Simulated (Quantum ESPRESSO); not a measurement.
# ZrB2 (P6/mmm): phonons by linear response, part 3 of 4

How does ZrB2 (P6/mmm) vibrate, and is this structure a minimum?

Quantum ESPRESSO 7.5; DFT PBE, scalar-relativistic, plane waves, GBRV ultrasoft pseudopotentials.

So far. Step 7 (Linear response on the mesh): The acoustic modes at Γ come out as far as 21.5 cm⁻¹ from zero, where they should vanish, a sizeable error of basis and grid. The relaxed cell has a = 3.170, c = 3.540 Å (conventional setting).

### Step 9. Dispersion

From the force constants any wavevector is cheap; points of the mesh come back as solved, but for the sum rule and, in polar crystals, the LO-TO term at Γ; the rest is interpolation.

Contents of matdyn.in:

```
 &input
    asr='crystal',
    flfrc='x.fc',
    flfrq='x.freq',
    flvec='x.modes',
    q_in_band_form=.true.,
    q_in_cryst_coord=.true.,
 /
12
  0.0000000   0.0000000   0.0000000  12  ! GAMMA
  0.5000000  -0.0000000   0.0000000  12  ! M
  0.3333333   0.3333333   0.0000000  12  ! K
  0.0000000   0.0000000   0.0000000  12  ! GAMMA
  0.0000000   0.0000000   0.5000000  12  ! A
  0.5000000  -0.0000000   0.5000000  12  ! L
  0.3333333   0.3333333   0.5000000  12  ! H
  0.0000000   0.0000000   0.5000000   1  ! A
  0.5000000  -0.0000000   0.5000000  12  ! L
  0.5000000  -0.0000000   0.0000000   1  ! M
  0.3333333   0.3333333   0.5000000  12  ! H
  0.3333333   0.3333333   0.0000000   1  ! K
```

Run with:

```bash
matdyn.x -in matdyn.in > matdyn.out
```

Numbers of over 12 decimals in the logs are rounded to 6 here.

Output:

```text
[banner, memory and clock lines left out]
Program MATDYN v.7.5

 mass for atomic type   1 not given; uses mass from file x.fc
 mass for atomic type   2 not given; uses mass from file x.fc
 Norm of the difference between old and new effective charges:    0.000000

 Norm of the difference between old and new force-constants:   0.000680886

     Message from routine matdyn:
     Z* not found in file x.fc, TO-LO splitting at q=0 will be absent!
     Message from routine matdyn:
     Z* not found in file x.fc, TO-LO splitting at q=0 will be absent!

Note: The following floating-point exceptions are signalling: IEEE_UNDERFLOW_FLAG
```

The job ended after 0.6 s (1 thread of AMD EPYC 7R13 (Zen 3), shared host).

This step gave:

* lowest frequency on the path: 0 cm⁻¹
* mean frequency: 479.3 cm⁻¹
* Debye temperature (second moment): 964 K
* logarithmic mean frequency: 429.2 cm⁻¹

Matdyn.x, sum rule crystal. Phonon branches along the path, in cm⁻¹:

```
    point  branch 1  branch 2  branch 3  branch 4  branch 5  branch 6  branch 7  branch 8  branch 9
        Γ         0         0         0       450       450       466       554       768       768
  halfway       168       169       230       473       488       536       548       729       772
        M       225       231       280       516       521       537       679       687       727
  halfway       237       238       275       525       537       553       657       702       716
        K       243       261       261       533       533       631       643       643       732
  halfway       186       190       243       491       494       547       554       728       762
        Γ         0         0         0       450       450       466       554       768       768
  halfway       139       139       168       432       432       478       586       770       770
        A       209       209       235       407       407       491       617       772       772
  halfway       223       228       229       465       515       526       609       739       761
        L       227       244       251       514       541       592       658       706       716
  halfway       229       249       254       548       552       585       653       692       713
        H       232       255       255       566       566       623       643       643       718
  halfway       223       233       234       489       522       546       605       734       752
        A       209       209       235       407       407       491       617       772       772
jump to L       227       244       251       514       541       592       658       706       716
  halfway       230       235       265       515       531       565       673       692       722
        M       225       231       280       516       521       537       679       687       727
jump to H       232       255       255       566       566       623       643       643       718
  halfway       238       258       258       550       550       627       643       643       725
        K       243       261       261       533       533       631       643       643       732
```

The phonon branches as a text plot (rows in cm⁻¹):

```
    756 |******        ****************          *****
    724 |   *  ***********            ************    ***********
    692 |    ******  *                   ***          ******
    660 |        ***                     **** *       ***
    628 |     *     ***          ****   *    ***   ***      *****
    595 |    *     * * *       **    ******** *****   *
    563 |****     *   * *******       *    *****       ***  **
    531 |   **************            *****    ****   ******  ***
    499 |  *****       ***      ****** ***       *******
    467 |****            *******    ***           **
    434 |                   *****  **              **
    402 |                        ***                **
    370 |
    338 |
    306 |
    274 |    **********                                *****  ***
    241 |   *  **********        **** ***************************
    209 |    ****      * *      ********         *****     *
    177 |  **           **     **
    145 | *               *    *
    113 |  *              **  *
     80 | *                *  *
     48 |*                   *
     16 |*                  *
         Γ      M   K       Γ     A      L   H      A|L   M|H   K
```

Lowest modes at the softest wavevector of the mesh; phase exp(i q.(R + tau)). Modes at q = (0.000, -0.333, 0.000), with each element's share of the kinetic energy:

```
mode  frequency (cm⁻¹)  Zr %  B %
   1             201.0    96    4
   2             202.7    94    6
   3             259.7   100    0
   4             491.2     4   96
   5             501.7     5   95
   6             544.3     0  100
```

Displacements in mode 1 (201.0 cm⁻¹), the largest set to 1, in the home cell (x, y, z of the real part, then of the imaginary part):
```
Zr1  1.00  0.00  0.00  0.10  0.00  0.00
B2   0.06  0.00  0.00 -0.42  0.00  0.00
B3   0.38  0.00  0.00 -0.19  0.00  0.00
```

Displacements in mode 2 (202.7 cm⁻¹), the largest set to 1, in the home cell (x, y, z of the real part, then of the imaginary part):
```
Zr1  0.00  0.00  0.99  0.00  0.00  0.14
B2   0.00  0.00  0.08  0.00  0.00 -0.49
B3   0.00  0.00  0.46  0.00  0.00 -0.20
```

Force constants by pair (phonopy on the run's constants); pairs near half the supercell's span include their periodic images. Pair force constants, by row:

```
atom  neighbour  distance (Å)  third of the trace (eV/Å²)  along the pair's line (eV/Å²)
 Zr1     itself             0                       19.53                              –
 Zr1          B         2.546                     -0.9232                         -2.209
 Zr1         Zr          3.17                     -0.8252                         -1.798
 Zr1         Zr          3.54                     -0.2088                        -0.6609
 Zr1          B         4.066                     -0.1548                        -0.3202
 Zr1         Zr         4.752                     -0.1911                        -0.3481
 Zr1          B         5.156                      -0.034                        -0.0955
 Zr1         Zr         5.491                      0.0421                        -0.0184
 Zr1         Zr         6.533                      0.0184                         0.0274
  B2     itself             0                        14.9                              –
  B2          B          1.83                      -2.148                         -3.557
  B2         Zr         2.546                     -0.9232                         -2.209
  B2          B          3.17                     -0.2014                        -0.8093
  B2          B          3.54                     -0.2746                        -0.9493
  B2          B         3.661                     -0.0145                         0.0077
  B2          B         3.985                      0.0675                         0.1239
  B2         Zr         4.066                     -0.1548                        -0.3202
  B2          B         4.752                     -0.0432                        -0.1099
  B3     itself             0                        14.9                              –
  B3          B          1.83                      -2.148                         -3.557
  B3         Zr         2.546                     -0.9232                         -2.209
  B3          B          3.17                     -0.2014                        -0.8093
  B3          B          3.54                     -0.2746                        -0.9493
  B3          B         3.661                     -0.0145                         0.0077
  B3          B         3.985                      0.0675                         0.1239
  B3         Zr         4.066                     -0.1548                        -0.3202
  B3          B         4.752                     -0.0432                        -0.1099
```

Harmonic mean-square displacement, third of the trace. Mean-square displacements:

```
T (K)  Zr1 U_eq (Å²)  B2 U_eq (Å²)  B3 U_eq (Å²)
    0        8.40e-4       0.00273       0.00273
  100        9.50e-4       0.00279       0.00279
  300        0.00188       0.00341       0.00341
  600        0.00354       0.00521       0.00521
```

Mode patterns, pair constants, displacements and means over the zone were worked out by phonopy from the force constants of q2r.x.

All branches are real along the path.

### Step 10. Density of states

Sums over the zone need many more wavevectors than were solved, so the interpolation is sampled on a dense mesh.

Contents of matdyn.in:

```
 &input
    asr='crystal',
    flfrc='x.fc',
    dos=.true.,
    fldos='x.dos',
    nk1=16,
    nk2=16,
    nk3=13,
    deltaE=1.0,
    la2F=.true.,
 /
```

Run with:

```bash
matdyn.x -in matdyn.in > matdyn.out
```

Output:

```text
[banner, memory and clock lines left out]
Program MATDYN v.7.5

 mass for atomic type   1 not given; uses mass from file x.fc
 mass for atomic type   2 not given; uses mass from file x.fc
 Norm of the difference between old and new effective charges:    0.000000

 Norm of the difference between old and new force-constants:   0.000680886

     Message from routine matdyn:
     Z* not found in file x.fc, TO-LO splitting at q=0 will be absent!
 Norm of the difference between old and new effective charges:    0.000000

 Norm of the difference between old and new force-constants:   9.54752e-14

 Norm of the difference between old and new effective charges:    0.000000

 Norm of the difference between old and new force-constants:   3.40231e-05

 Norm of the difference between old and new effective charges:    0.000000

 Norm of the difference between old and new force-constants:   0.000194253

 Norm of the difference between old and new effective charges:    0.000000

 Norm of the difference between old and new force-constants:   0.000338449

 Norm of the difference between old and new effective charges:    0.000000

 Norm of the difference between old and new force-constants:   0.000486079

 Norm of the difference between old and new effective charges:    0.000000

 Norm of the difference between old and new force-constants:   0.000683028

 Norm of the difference between old and new effective charges:    0.000000

 Norm of the difference between old and new force-constants:   0.000926187

 Norm of the difference between old and new effective charges:    0.000000

 Norm of the difference between old and new force-constants:   0.00120448

 Norm of the difference between old and new effective charges:    0.000000

 Norm of the difference between old and new force-constants:   0.00151074

 Norm of the difference between old and new effective charges:    0.000000

 Norm of the difference between old and new force-constants:   0.00184007

Note: The following floating-point exceptions are signalling: IEEE_UNDERFLOW_FLAG
```

Run time: 58 s. Hardware: 1 thread.

Numbers from this step:

| Item | Value |
| --- | --- |
| share of modes beyond 3i cm⁻¹ on the dense interpolated mesh | 0 |
| zero-point energy per atom | 89.08 meV |
| heat capacity at 300 K | 16.20 J/(mol atoms K) |
| vibrational entropy at 300 K | 12.23 J/(mol atoms K) |

The phonon density of states has structure finer than the step of the table below, so its rows give means over 20 cm⁻¹, whole bins alone (the curve runs from 0 to 770 cm⁻¹). Peaks (cm⁻¹: height): total 230.0: 0.0710, 540.0: 0.0348, 720.0: 0.0407; B 540.0: 0.0343, 640.0: 0.0129, 720.0: 0.0405; Zr 230.0: 0.0700.

Tetrahedra. Table of phonon density of states by wavenumber; means over each step; values in 1/cm⁻¹/cell:

```
wavenumber (cm⁻¹)    total        B       Zr
               20   2.5e-5   3.8e-6   2.0e-5
               40   1.0e-4   1.9e-5   8.4e-5
               60   3.4e-4   6.0e-5   2.8e-4
               80   6.6e-4   1.1e-4   5.5e-4
              100  0.00116   1.8e-4   9.8e-4
              120  0.00183   2.6e-4  0.00157
              140  0.00292   3.6e-4  0.00256
              160  0.00460   4.8e-4  0.00412
              180  0.00762   6.0e-4  0.00702
              200   0.0146   7.3e-4   0.0139
              220   0.0412   9.1e-4   0.0403
              240   0.0447   4.4e-4   0.0442
              260   0.0260   3.2e-4   0.0257
              280  0.00411   2.9e-5  0.00408
              300        0        0        0
              320        0        0        0
              340        0        0        0
              360        0        0        0
              380        0        0        0
              400   3.9e-5   3.9e-5        0
              420  0.00148  0.00143   5.0e-5
              440  0.00449  0.00416   3.3e-4
              460  0.00901  0.00827   7.4e-4
              480   0.0141   0.0132   9.2e-4
              500   0.0219   0.0211   8.1e-4
              520   0.0320   0.0314   6.3e-4
              540   0.0318   0.0314   4.1e-4
              560   0.0232   0.0231   1.2e-4
              580   0.0206   0.0205   7.1e-5
              600   0.0160   0.0159   5.0e-5
              620  0.00816  0.00811   5.0e-5
              640   0.0109   0.0108   6.9e-5
              660  0.00711  0.00707   4.1e-5
              680  0.00396  0.00395   1.1e-5
              700   0.0161   0.0161   5.0e-5
              720   0.0325   0.0324   1.1e-4
              740   0.0194   0.0193   2.9e-5
              760   0.0222   0.0222   2.0e-5
```

Harmonic thermodynamic functions per atom, summed over the density of states scaled to three modes an atom; melting is ignored. Thermodynamic functions:

```
T (K)  F_vib (meV/atom)  S (J/mol-atom/K)  C_V (J/mol-atom/K)
    0             89.08                 0                   0
   50             89.06             0.177               0.703
  100             88.64             1.654               4.097
  200             84.44             6.683               11.09
  300             74.63             12.23                16.2
  400             59.25             17.34               19.21
  500              38.9             21.83               20.97
  600             14.19             25.76               22.06
  700            -14.33             29.22               22.77
  800            -46.24             32.29               23.25
  900            -81.16             35.05               23.58
 1000            -118.8             37.55               23.83
```

At 300 K the heat capacity has reached 65 % of the Dulong-Petit value.

### Step 11. Zone-centre analysis

A rigid shift of the crystal must cost nothing, but grids and finite bases break this; the acoustic sum rule is imposed before the matrix is diagonalised again.

Contents of dynmat.in:

```
 &input
    fildyn='x.dyn1',
    asr='crystal',
    fileig='dynmat.eig',
 /
```

Run with:

```bash
dynmat.x -in dynmat.in > dynmat.out
```

Output:

```text
[banner, memory and clock lines left out]
Program DYNMAT v.7.5

     Reading Dynamical Matrix from file x.dyn1
     ...Force constants read
     ...epsilon and Z* not read (not found on file)
     Acoustic Sum Rule: || Z*(ASR) - Z*(orig)|| =    0.000000E+00
     Acoustic Sum Rule: ||dyn(ASR) - dyn(orig)||=    2.888755E-03
     A direction for q was not specified:TO-LO splitting will be absent

     Polarizability (A^3 units)
     multiply by 1.000000 for Clausius-Mossotti correction
         0.000000    0.000000    0.000000
         0.000000    0.000000    0.000000
         0.000000    0.000000    0.000000

     IR activities are in (D/A)^2/amu units

# mode   [cm-1]    [THz]      IR
    1     -0.00   -0.0000    0.0000
    2      0.00    0.0000    0.0000
    3      0.00    0.0000    0.0000
    4    450.39   13.5024    0.0000
    5    450.39   13.5024    0.0000
    6    466.01   13.9706    0.0000
    7    554.29   16.6171    0.0000
    8    768.45   23.0374    0.0000
    9    768.45   23.0374    0.0000

[end of the log left out, with the tail of the file of modes that dynmat.x writes under the same name]
```

Wall time 0.59 s (1 thread).

Numbers from this step:

```yaml
lowest_optical_zone_centre_mode: 450.4 cm⁻¹
```

Unit eigenvectors of the mass-weighted matrix after the sum rule; no LO-TO term. The modes at Γ (shares of kinetic energy by element, %):

```
mode  frequency (cm⁻¹)  symmetry  Zr %  B %
   1               0.0  acoustic    81   19
   2               0.0  acoustic    81   19
   3               0.0  acoustic    81   19
   4             450.4       E1u    19   81
   5             450.4       E1u    19   81
   6             466.0       A2u    19   81
   7             554.3       B1g     0  100
   8             768.4       E2g     0  100
   9             768.4       E2g     0  100
```

Displacements in mode 5 (450.4 cm⁻¹), the largest set to 1:
```
Zr1 -0.24  0.05  0.00
B2   1.00 -0.21  0.00
B3   1.00 -0.21  0.00
```

Displacements in mode 7 (554.3 cm⁻¹), the largest set to 1:
```
Zr1  0.00  0.00  0.00
B2   0.00  0.00  1.00
B3   0.00  0.00 -1.00
```

The rule also moves an optical mode by 1.8 cm⁻¹.

(Part 3 of 4 ends here.)

[Host names and launcher messages were left out of these logs when they were recorded.]

[Logs are printed without paths, hosts, clocks, repeated set-up lines and the standing remarks that a program may print on its own settings, such as how far it seeks lower states.]

[Hosts, paths, dates, database ids (printed as entryN), source tags and the programs' standing remarks are cut or masked in the printed files.]
